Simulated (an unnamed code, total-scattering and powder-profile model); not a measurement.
## The PDF of CoBiS₃

Space group P4mm (no. 99), a = 4.2895 Å, c = 5.5827 Å.

| site | atom | x | y | z |
| --- | --- | --- | --- | --- |
| 1a | Bi | 0 | 0 | 0.0282 |
| 1b | Co | 1/2 | 1/2 | 0.5954 |
| 2c | S | 0 | 1/2 | 0.7108 |
| 1b | S | 1/2 | 1/2 | 0.2063 |

The structure is made up (other elements in a known structure type) and was relaxed with DFT (PBE) in that symmetry; it need not be stable.

G(r) = 4πr[ρ(r) − ρ₀] is calculated in real space: each pair gives a Gaussian of variance (Ui + Uj)(1 − δ₂/r² + Qbroad²r²) and weight bi bj/⟨b⟩², damped by exp(−(Qdamp r)²/2) and cut at Qmax. Settings: X-ray weights (bi = Z), Uiso Bi 0.0039, Co 0.0051, S 0.0072 Å², Qmax 20 Å⁻¹, Qdamp 0.03 Å⁻¹, Qbroad 0 Å⁻¹, δ₂ 2.5 Å², r up to 18.0 Å, spherical particle of diameter 16 Å.

Q: Where are the maxima of G(r), and which pairs make the first ones?

| maximum (Å) | G (Å⁻²) | heaviest pairs near it |
| --- | --- | --- |
| 2.22 | 0.2 | Co–S 2.172 to 2.239 Å, 5 per Co on average |
| 2.79 | 1.1 | Bi–S 2.782 Å, 4 per Bi on average |
| 3.19 | 0.8 | Bi–S 3.192 Å, 4 per Bi on average |
| 3.88 | 1.2 | Bi–Co 3.878 Å, 4 per Bi on average |

Weights bi bj/⟨b⟩² an atom pair: Bi–Bi 6.90, Bi–Co 2.24, Bi–S 1.33, Co–Co 0.73, Co–S 0.43, S–S 0.26.

Further pairs under 3.3 Å, not among the heaviest above: S–S 3.033 Å, 2.7 per S.

Maxima of clear prominence from the shortest distance on, r in Å (G in Å⁻²): 2.22 (0.2), 2.79 (1.1), 3.19 (0.8), 3.88 (1.2), 4.32 (5.0), 5.10 (0.1), 5.55 (0.9), 6.08 (1.4), 7.06 (2.4), 7.49 (0.3), 8.22 (1.3), 8.61 (0.7), 9.59 (1.1), 10.23 (0.1), 11.11 (1.2), 12.11 (0.2), 12.75 (0.2).

r in Å, G in Å⁻²: 0.90 -0.5, 1.00 -0.6, 1.10 -0.6, 1.20 -0.6, 1.30 -0.7, 1.40 -0.8, 1.50 -0.8, 1.60 -0.9, 1.70 -0.9, 1.80 -0.9, 1.90 -1.0, 2.00 -1.0, 2.10 -0.4, 2.20 0.2, 2.30 -0.1, 2.40 -0.9, 2.50 -1.3, 2.60 -0.8, 2.70 0.5, 2.80 1.1, 2.90 0.1, 3.00 -0.7, 3.10 0.2, 3.20 0.8, 3.30 -0.2, 3.40 -0.9, 3.50 -0.7, 3.60 -1.0, 3.70 -1.1, 3.80 0.4, 3.90 1.1, 4.00 -0.5, 4.10 -1.2, 4.20 1.8, 4.30 4.8, 4.40 3.7, 4.50 0.1, 4.60 -1.5, 4.70 -1.0, 4.80 -0.7, 4.90 -0.9, 5.00 -0.4, 5.10 0.1, 5.20 -0.4, 5.30 -1.0, 5.40 -0.3, 5.50 0.7, 5.60 0.6, 5.70 -0.6, 5.80 -1.7, 5.90 -1.1, 6.00 0.8, 6.10 1.4, 6.20 0.2, 6.30 -1.0, 6.40 -1.2, 6.50 -1.0, 6.60 -0.8, 6.70 -0.6, 6.80 0.0, 6.90 0.9, 7.00 2.1, 7.10 2.3, 7.20 1.1, 7.30 -0.1, 7.40 0.0, 7.50 0.3, 7.60 -0.3, 7.70 -0.8, 7.80 -0.6, 7.90 -0.5, 8.00 -0.7, 8.10 0.1, 8.20 1.2, 8.30 0.7, 8.40 -0.4, 8.50 -0.1, 8.60 0.7, 8.70 0.3, 8.80 -0.3, 8.90 -0.3, 9.00 -0.4, 9.10 -0.5, 9.20 -0.3, 9.30 -0.3, 9.40 -0.2, 9.50 0.6, 9.60 1.1, 9.70 0.4, 9.80 -0.4, 9.90 -0.8, 10.00 -0.8, 10.10 -0.4, 10.20 0.1, 10.30 0.0, 10.40 -0.3, 10.50 -0.2, 10.60 -0.1, 10.70 -0.2, 10.80 -0.3, 10.90 0.0, 11.00 0.7, 11.10 1.2, 11.20 0.8, 11.30 0.2, 11.40 0.0, 11.50 0.0, 11.60 -0.3, 11.70 -0.4, 11.80 -0.2

The run (unnamed code, cell relaxation, PBE, spin-polarised, CoBiS3, 5 atoms, k-mesh 6×6×6, cutoff 420 eV) took 2 min on 4 threads of Arm Neoverse V1, shared host.

[A formula made up here can match a known compound.]
